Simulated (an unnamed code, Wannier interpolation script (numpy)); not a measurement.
# 1T WSSe monolayer: intrinsic spin Hall effect, part 2 of 2

Wanted: a Wannier model of 1T WSSe monolayer with spin–orbit coupling and its spin Hall conductivity.

unnamed code; PBE with U = 5 eV on W, plane waves, spinors with spin–orbit coupling; Wannier interpolation.

So far. Step 5 (Topological invariants): The Z₂ index is 1: the filled bands are those of a quantum spin Hall system, with protected edge states across the direct gap. But these bands overlap the next ones in energy by 0.52 eV, so the system conducts: the index belongs to the lowest 36 bands, and no quantised response follows. Step 6 (Wannier functions): The run wrote the overlaps, projections and energies for the next step.

**7. Sums over the zone**

Level of this step: Wannier interpolation of PBE+U plane-wave DFT on spinors with spin-orbit coupling, PAW potentials; rigid bands, intrinsic parts (Wannier interpolation script (numpy)).

Now the model is summed over the zone. Several meshes show the convergence; the finer ones use the symmetry of the state to skip equivalent points.

A script picks the subspace from the projections, lowers the spread by a short descent, and takes spin and orbital operators from the orthonormalised projections. Pairs of states closer than 0.02 eV are damped in the spin and orbital sums (the key broadening serves the optics alone). Meshes are rounded to multiples of the Wannier mesh, and the results are averaged over the point group, which imposes its zeros and equalities. The tops of the windows are set anew from the energies on the Wannier mesh. The cell holds 16.2 Å along the normal, vacuum included. Logs give S/cm of that cell; tables and results give the sheet's conductance, and components with a current or field along the normal have no meaning.

Contents of berry.in:

```
seed = w
model = projections
fermi_energy = 1.92941
temperature = 300
threads = 4
electrons = 18
meshes = 60 60 1  125 125 1  185 185 1
reduce_mesh = true
outer_window = -13.5 12.95
frozen_window = -13.5 4.93
subspace_iterations = 15
spread_steps = 150
start = atomic
broadening = 0.05
plane = -0.5 -0.5 -0.0  1 0 0  0 1 0
plane_points = 61
node_window = 0.2
node_mesh = 14
bands_file = bands.tsv
path = 0 0 0  0.5 0 -0  0.33333333 0.33333333 -0  0 0 0
check_window = 1.5
```

Command:

```console
$ python berry.py berry.in
```

What it wrote:

```text
Wannier interpolation of Berry-phase quantities

 bands 66, functions 28, k-points 25 (5 5 1), neighbours 8
 states in the outer window: 44 to 47; frozen: 22 to 24
 subspace: Omega_I = 38.1057 A^2 after 15 iterations; least singular value of the projections 3.29e-01; spread descent 150 steps; share on the trial orbitals 0.9831
 total spread 45.6004 A^2
   n      centre (A)                     spread (A^2)
   1   -0.0001    0.0030    7.6754     3.1318
   2    0.0000    0.0030    7.6753     3.1339
   3    0.0000   -0.0721    8.1798     1.9954
   4    0.0000   -0.0720    8.1798     1.9956
   5    0.0000   -0.0095    8.1100     1.6453
   6    0.0000   -0.0095    8.1100     1.6452
[...]
sums are averaged over 12 operations of the point group (6 with time reversal)
 Fermi level of the model for 18 electrons at 300 K: 1.9230 eV (-6 meV from the typed one)

 bands on the path within 1.5 eV of the Fermi level: miss against the run's own, r.m.s. 40.2 meV, largest 135 meV (466 levels)
 model ready after 3 s

 anomalous Hall conductivity at the Fermi level (S/cm)
   mesh            T = 0: yz          zx          xy    |  T: yz          zx          xy       seconds   points summed
   60   60    1          0.0         0.0         0.0  |         0.0         0.0         0.0       1.2      3600
  125  125    1          0.0         0.0         0.0  |         0.0         0.0         0.0       0.6      1625
  185  185    1          0.0         0.0         0.0  |         0.0         0.0         0.0       1.1      3325
 mesh 60 60 1: spin Hall z:xy x:yz y:zx    -337.9     -26.5       2.5; orbital     310.9     107.5     733.8; Nernst   0.000   0.000   0.000
 mesh 125 125 1: spin Hall z:xy x:yz y:zx    -345.7     -26.3       0.4; orbital     302.3     107.3     741.3; Nernst   0.000   0.000   0.000
 mesh 185 185 1: spin Hall z:xy x:yz y:zx    -350.5     -26.3       0.8; orbital     299.5     107.3     745.2; Nernst   0.000   0.000   0.000
 largest part removed by the averaging on the shifted mesh 60 60 1 (noise of model and mesh): ahc 0, shc 15, ohc 36

 at the Fermi level, T = 300 K: states below 18.000, density of states 0.289 /eV a cell
[...]
plasma energies xx yy zz (eV):    0.647    0.647    0.000
[...]
spin Hall conductivity ((hbar/e) S/cm); rows current, columns field
   x       -55.1        0.0        0.0
             0.0       55.1      -26.3
             0.0       -0.8        0.0
   y         0.0       55.1       26.3
            55.1        0.0        0.0
             0.8        0.0        0.0
   z         0.0     -350.5        0.0
           350.5        0.0        0.0
             0.0        0.0        0.0
 orbital (atom-centred) Hall conductivity ((hbar/e) S/cm); rows current, columns field
   x        55.9        0.0        0.0
             0.0      -55.9      107.3
             0.0     -745.2        0.0
   y         0.0      -55.9     -107.3
           -55.9        0.0        0.0
           745.2        0.0        0.0
   z         0.0      299.5        0.0
          -299.5        0.0        0.0
             0.0        0.0        0.0
 Berry curvature dipole D_ab:   0.0000   0.0022   0.0000  -0.0022   0.0000   0.0000   0.0000   0.0000   0.0000

[...]
curvature map on 61 x 61 points: largest |Omega| x y z (A^2)        5.2        4.7      203.9

 touching points of neighbouring bands within 0.2 eV: 1 found (0 s; the search isn't exhaustive)
    k (fractional)              lower band  E-EF (eV)  Chern number
   0.0000   0.0000   0.0000       17       0.048 line or unresolved

 done after 8 s
```

Wall time 8.7 s (4 threads of Arm Neoverse V2, shared host); peak memory 0.15 GiB.

The model follows the run's bands within 1.5 eV of the Fermi energy to 40 meV r.m.s. and 135 meV at worst, inside the 50 and 400 meV that were set as limits.

Wannier model against the run's bands. Electronic bands along the path, in eV, zero at the Fermi level of the self-consistent run; # counts the bands kept:

```tsv
point	#11	#12	#13	#14	#15	#16	#17	#18
Γ	-0.91	-0.91	0.04	0.04	0.29	0.29	0.32	0.32
0.47 of the way	-2.06	-1.93	-1.08	-1.02	0.44	0.54	1.52	1.56
M	-2.15	-2.15	-1.37	-1.36	1.19	1.20	2.57	2.60
0.47 of the way	-3.07	-3.01	-0.97	-0.78	1.00	1.21	2.23	2.53
K	-3.83	-3.72	-0.30	-0.11	0.76	1.09	1.89	2.03
0.53 of the way	-2.21	-2.07	-0.99	-0.67	0.02	0.54	1.60	1.88
Γ	-0.91	-0.91	0.04	0.04	0.29	0.29	0.32	0.32
```

The same for DFT:

```tsv
point	#11	#12	#13	#14	#15	#16	#17	#18
Γ	-0.91	-0.91	0.04	0.04	0.29	0.29	0.32	0.32
M	-2.17	-2.17	-1.42	-1.42	1.32	1.32	2.78	2.78
K	-3.73	-3.68	-0.34	-0.20	0.67	0.96	1.74	1.86
Γ	-0.91	-0.91	0.04	0.04	0.29	0.29	0.32	0.32
```

On the meshes from coarse to fine the spin Hall component z:xy at 300 K reads -1.409, -1.442 and -1.462 (hbar/e) e²/h. The last step changes it by about 1 %, so at the Fermi energy the sum has settled for this model.

T = 300 K, mesh [185, 185, 1]. The spin Hall conductivity, z:xy by shift of the Fermi energy, zero at the neutral filling:

shift of the Fermi energy (eV), spin Hall conductivity, z:xy ((hbar/e) e²/h) and a bar from the least value:
```
    -1.50      -1.56 #######
    -1.40      -1.31 ###########
    -1.35      -1.06 ##############
    -1.25      -0.85 #################
    -1.20      -0.83 #################
    -1.10      -0.85 #################
    -1.00      -0.97 ###############
    -0.95      -1.05 ##############
    -0.85      -1.09 ##############
    -0.75      -1.14 #############
    -0.70      -1.24 ############
    -0.60      -1.52 ########
    -0.55      -1.62 #######
    -0.45      -1.90 ###
    -0.35      -2.11 
    -0.30      -2.03 #
    -0.20      -1.93 ###
    -0.10      -1.84 ####
    -0.05      -1.69 ######
     0.00      -1.46 #########
     0.05      -1.40 ##########
     0.10      -1.53 ########
     0.20      -1.29 ###########
     0.30      -1.42 #########
     0.35      -1.11 #############
     0.45      -0.46 ######################
     0.55      -0.42 #######################
     0.60      -0.43 #######################
     0.70      -0.49 ######################
     0.75      -0.52 #####################
     0.85      -0.59 ####################
     0.95      -0.59 ####################
     1.00      -0.50 ######################
     1.10      -0.19 ##########################
     1.20      -0.09 ###########################
     1.25       0.03 #############################
     1.35       0.12 ##############################
     1.40       0.12 ##############################
     1.50       0.08 #############################
```

The orbital current is built from atom-centred L of all projected shells; its size, and at times its sign, hang on that choice and on the model.

T = 300 K, mesh [185, 185, 1]. The orbital Hall conductivity, z:xy by shift of the Fermi energy, zero at the neutral filling:

```tsv
shift of the Fermi energy (eV)	orbital Hall conductivity, z:xy ((hbar/e) e²/h)
-1.50	3.22
-1.35	2.57
-1.20	1.83
-1.05	1.30
-0.95	1.12
-0.80	0.99
-0.65	0.608
-0.50	0.755
-0.35	1.20
-0.20	0.956
-0.05	1.16
0.00	1.25
0.05	1.14
0.20	0.537
0.35	0.39
0.50	0.782
0.65	0.283
0.80	0.252
0.95	0.883
1.05	0.928
1.20	0.131
1.35	-0.58
1.50	-0.677
```

Sign(Ω) log10(1 + |Ω|/Å²), Ω along z of the filled states over k along [1.0, 0.0, 0.0] and k along [0.0, 1.0, 0.0].

Ten even steps from '_' (-0.94) to '@' (0.96), each cell a mean:
```
==========++++================++++++++++++++++++====++++++++
============++##%%**++========++++++++++++++++++============
==============**%%@@##++======++++++++++++++++==--==========
====++==========**@@@@**++====++++++++++++++++--::::========
++==++++++++======##%%##**++==++++++++==++****==::::--++**++
**==--==++++++++==++####**++++++++====----==**++==--==++****
++==..__..--==++++++++**##**++====--::..__..--++==========++
====--::____..::====++**####++==--::..____..--==++==========
==========::......::--==##%%##--::::::::::--++++++++++======
======++++++++==--::....::::::==::::----==++++++++++++++++==
==========++++++++==--::--@@******----======++++++++++++++==
======================++**::::--..++****++==========++++++++
++========--======++++**####==%%##**%%####**++==========++++
++++==========++**##########**::..::++######%%%%**++====++++
++++++++++++++##%%@@@@%%**++==--::::--++++**##%%@@@@##++====
--==++++++++++##@@@@@@##**======--::--========++**%%%%##++--
::::--++++++==++**####**++========--..::============++**++--
==----**##**++====++++========++++--..__::==++++========++==
++++++**####**================++++==::____::++++++++++++++++
++++++++****++================++++++==..____--++++++++++++++
++==++++++++------============++++++++==::..::==++++++++++++
========++++==----============++++++++++==========++++++++++
```
Columns: k along [1.0, 0.0, 0.0] from -0.5 to 0.5; rows upwards: k along [0.0, 1.0, 0.0] from -0.5 to 0.5.

**8. A variant**

One choice of the model is changed to see whether the results hang on it: a narrow outer window.

Contents of berry.in:

```
seed = w
model = projections
fermi_energy = 1.92941
temperature = 300
threads = 4
electrons = 18
meshes = 60 60 1  125 125 1
reduce_mesh = true
frozen_window = -13.5 4.93
subspace_iterations = 15
spread_steps = 150
start = atomic
broadening = 0.05
outer_window = -13.5 8.48
bands_file = bands.tsv
path = 0 0 0  0.5 0 -0  0.33333333 0.33333333 -0  0 0 0
check_window = 1.5
```

Command:

```console
$ python berry.py berry.in
```

What it wrote:

```text
Wannier interpolation of Berry-phase quantities

 bands 66, functions 28, k-points 25 (5 5 1), neighbours 8
 states in the outer window: 30 to 34; frozen: 22 to 24
 subspace: Omega_I = 44.4804 A^2 after 15 iterations; least singular value of the projections 2.63e-01; spread descent 150 steps; share on the trial orbitals 0.9857
 total spread 56.6222 A^2
   n      centre (A)                     spread (A^2)
   1    0.0007   -0.0021    7.4230     6.1087
   2    0.0044   -0.0020    7.4236     6.1053
   3    0.0000   -0.0712    8.1839     1.8684
   4   -0.0002   -0.0712    8.1837     1.8678
   5    0.0000    0.0051    8.1072     2.0463
   6    0.0000    0.0051    8.1071     2.0471
[...]
sums are averaged over 12 operations of the point group (6 with time reversal)
 Fermi level of the model for 18 electrons at 300 K: 1.9214 eV (-8 meV from the typed one)

 bands on the path within 1.5 eV of the Fermi level: miss against the run's own, r.m.s. 46.1 meV, largest 142 meV (468 levels)
 model ready after 3 s

 anomalous Hall conductivity at the Fermi level (S/cm)
   mesh            T = 0: yz          zx          xy    |  T: yz          zx          xy       seconds   points summed
   60   60    1          0.0         0.0         0.0  |         0.0         0.0         0.0       1.2      3600
  125  125    1          0.0         0.0         0.0  |         0.0         0.0         0.0       0.6      1625
 mesh 60 60 1: spin Hall z:xy x:yz y:zx    -403.8     -25.7       2.9; orbital     246.6     128.5     793.4; Nernst   0.000   0.000   0.000
 mesh 125 125 1: spin Hall z:xy x:yz y:zx    -403.9     -25.8      -0.7; orbital     241.9     128.7     792.4; Nernst   0.000   0.000   0.000
 largest part removed by the averaging on the shifted mesh 60 60 1 (noise of model and mesh): ahc 1, shc 20, ohc 32

 at the Fermi level, T = 300 K: states below 18.000, density of states 0.359 /eV a cell
[...]
plasma energies xx yy zz (eV):    0.692    0.692    0.000
[...]
spin Hall conductivity ((hbar/e) S/cm); rows current, columns field
   x       -76.6        0.0        0.0
             0.0       76.6      -25.8
             0.0        0.7        0.0
   y         0.0       76.6       25.8
            76.6        0.0        0.0
            -0.7        0.0        0.0
   z         0.0     -403.9        0.0
           403.9        0.0        0.0
             0.0        0.0        0.0
 orbital (atom-centred) Hall conductivity ((hbar/e) S/cm); rows current, columns field
   x        16.2        0.0        0.0
             0.0      -16.2      128.7
             0.0     -792.4        0.0
   y         0.0      -16.2     -128.7
           -16.2        0.0        0.0
           792.4        0.0        0.0
   z         0.0      241.9        0.0
          -241.9        0.0        0.0
             0.0        0.0        0.0
 Berry curvature dipole D_ab:   0.0000   0.0025   0.0000  -0.0025   0.0000   0.0000   0.0000   0.0000   0.0000

[...]
done after 5 s
```

Elapsed: 5.3 s, on 4 threads; peak memory 0.13 GiB.

Numbers from this step:

| Item | Value |
| --- | --- |
| gauge-invariant spread | 44.48 Å² |
| miss along the path near the Fermi energy, r.m.s. | 0.04613 eV |
| miss along the path near the Fermi energy, largest | 0.1420 eV |
| total spread | 56.62 Å² |

On the same mesh the spin Hall value goes from -1.44 to -1.69 (hbar/e) e²/h, a change of 17 %, so this choice matters.

**9. Another try**

One choice of the model is changed to see whether the results hang on it: a higher frozen window.

berry.in, as its differences from that of step 8:

```diff
@@ -8,3 +8,3 @@
 reduce_mesh = true
-frozen_window = -13.5 4.93
+outer_window = -13.5 12.95
 subspace_iterations = 15
@@ -13,3 +13,3 @@
 broadening = 0.05
-outer_window = -13.5 8.48
+frozen_window = -13.5 5.81
 bands_file = bands.tsv
```

Command:

```console
$ python berry.py berry.in
```

What it wrote:

```text
Wannier interpolation of Berry-phase quantities

 bands 66, functions 28, k-points 25 (5 5 1), neighbours 8
 states in the outer window: 44 to 47; frozen: 24 to 26
 subspace: Omega_I = 38.8677 A^2 after 15 iterations; least singular value of the projections 3.26e-01; spread descent 150 steps; share on the trial orbitals 0.9812
 total spread 46.5616 A^2
   n      centre (A)                     spread (A^2)
   1    0.0000   -0.0025    7.6754     3.2172
   2    0.0001   -0.0025    7.6753     3.2270
   3   -0.0001   -0.0846    8.1764     1.9869
   4   -0.0001   -0.0844    8.1762     1.9881
   5   -0.0002   -0.0135    8.1170     1.7539
   6   -0.0002   -0.0135    8.1170     1.7535
[...]
sums are averaged over 12 operations of the point group (6 with time reversal)
 Fermi level of the model for 18 electrons at 300 K: 1.9170 eV (-12 meV from the typed one)

 bands on the path within 1.5 eV of the Fermi level: miss against the run's own, r.m.s. 40.3 meV, largest 136 meV (467 levels)
 model ready after 3 s

 anomalous Hall conductivity at the Fermi level (S/cm)
   mesh            T = 0: yz          zx          xy    |  T: yz          zx          xy       seconds   points summed
   60   60    1          0.0         0.0         0.0  |         0.0         0.0         0.0       1.2      3600
  125  125    1          0.0         0.0         0.0  |         0.0         0.0         0.0       0.6      1625
 mesh 60 60 1: spin Hall z:xy x:yz y:zx    -332.8     -26.5       3.4; orbital     313.2     106.6     740.4; Nernst   0.000   0.000   0.000
 mesh 125 125 1: spin Hall z:xy x:yz y:zx    -332.5     -26.1       1.3; orbital     314.6     106.3     746.1; Nernst   0.000   0.000   0.000
 largest part removed by the averaging on the shifted mesh 60 60 1 (noise of model and mesh): ahc 3, shc 14, ohc 61

 at the Fermi level, T = 300 K: states below 18.000, density of states 0.302 /eV a cell
[...]
plasma energies xx yy zz (eV):    0.664    0.664    0.000
[...]
spin Hall conductivity ((hbar/e) S/cm); rows current, columns field
   x       -46.6        0.0        0.0
             0.0       46.6      -26.1
             0.0       -1.3        0.0
   y         0.0       46.6       26.1
            46.6        0.0        0.0
             1.3        0.0        0.0
   z         0.0     -332.5        0.0
           332.5        0.0        0.0
             0.0        0.0        0.0
 orbital (atom-centred) Hall conductivity ((hbar/e) S/cm); rows current, columns field
   x        58.4        0.0        0.0
             0.0      -58.4      106.3
             0.0     -746.1        0.0
   y         0.0      -58.4     -106.3
           -58.4        0.0        0.0
           746.1        0.0        0.0
   z         0.0      314.6        0.0
          -314.6        0.0        0.0
             0.0        0.0        0.0
 Berry curvature dipole D_ab:   0.0000   0.0020   0.0000  -0.0020   0.0000   0.0000   0.0000   0.0000   0.0000

[...]
done after 5 s
```

It took 5.3 s on 4 threads; peak memory 0.13 GiB.

This step gave:

| Quantity | Value |
| --- | --- |
| gauge-invariant spread | 38.87 Å² |
| miss along the path near the Fermi energy, r.m.s. | 0.04032 eV |
| miss along the path near the Fermi energy, largest | 0.1356 eV |
| total spread | 46.56 Å² |

On the same mesh the spin Hall value goes from -1.44 to -1.39 (hbar/e) e²/h, a change of 3.8 %, so on this mesh it hardly hangs on this choice.

**10. Size in conductance quanta**

The log gives -350.5 (ħ/e) × S/cm for a cell 16.16 Å high. A sheet's conductance is that value times the height: -350.5 S/cm × 16.16×10⁻⁸ cm = -5.664×10⁻⁵ S. One quantum is e²/h = 3.874×10⁻⁵ S, so the sheet carries -1.462 (ħ/e) × e²/h, whatever the vacuum.

**11. What came out**

| Item | Value |
| --- | --- |
| spin Hall conductivity z:xy (spin:current,field) at 300 K | -1.462 (hbar/e) e²/h |
| orbital Hall conductivity z:xy at 300 K, atom-centred L of all projected shells | 1.25 (hbar/e) e²/h |
| Wannier functions | 28, miss along the path 40 meV r.m.s. near the Fermi energy |
| direct gap above the lowest 36 bands | open |
| Z₂ index of the sheet | 1 |

The spin Hall conductivity z:xy is -1.46 (hbar/e) e²/h. Within ±1.0 eV this spin Hall component is largest in size, about -2.1, with the Fermi energy shifted by -0.35 eV; away from zero shift the mesh wasn't checked. The Z₂ index is 1: the filled bands are those of a quantum spin Hall system, with protected edge states across the direct gap. But these bands overlap the next ones in energy by 0.52 eV, so the system conducts: the index belongs to the lowest 36 bands, and no quantised response follows. Semilocal functionals can invert narrow gaps falsely. The curvature is concentrated in small spots (up to 204 Å² on the map), which is why the sums need dense meshes. Only the intrinsic part is computed; wherever there are carriers, scattering adds side-jump and skew parts of either sign.

[Logs and program files are shortened in this print: banners, set-up blocks, solver, clock and traceback lines can be left out without a mark of their own.]

[Logs are printed without paths, hosts, clocks, repeated set-up lines and the standing remarks that a program may print on its own settings, such as how far it seeks lower states.]

[Hosts, paths, dates, database ids (printed as entryN), source tags and the programs' standing remarks are cut or masked in the printed files.]

[Where a cell is said to come from a database of computed structures, the database is the Materials Project.]

[Lattice constants of own cells that a recipe calls measured were typed without a cited source.]
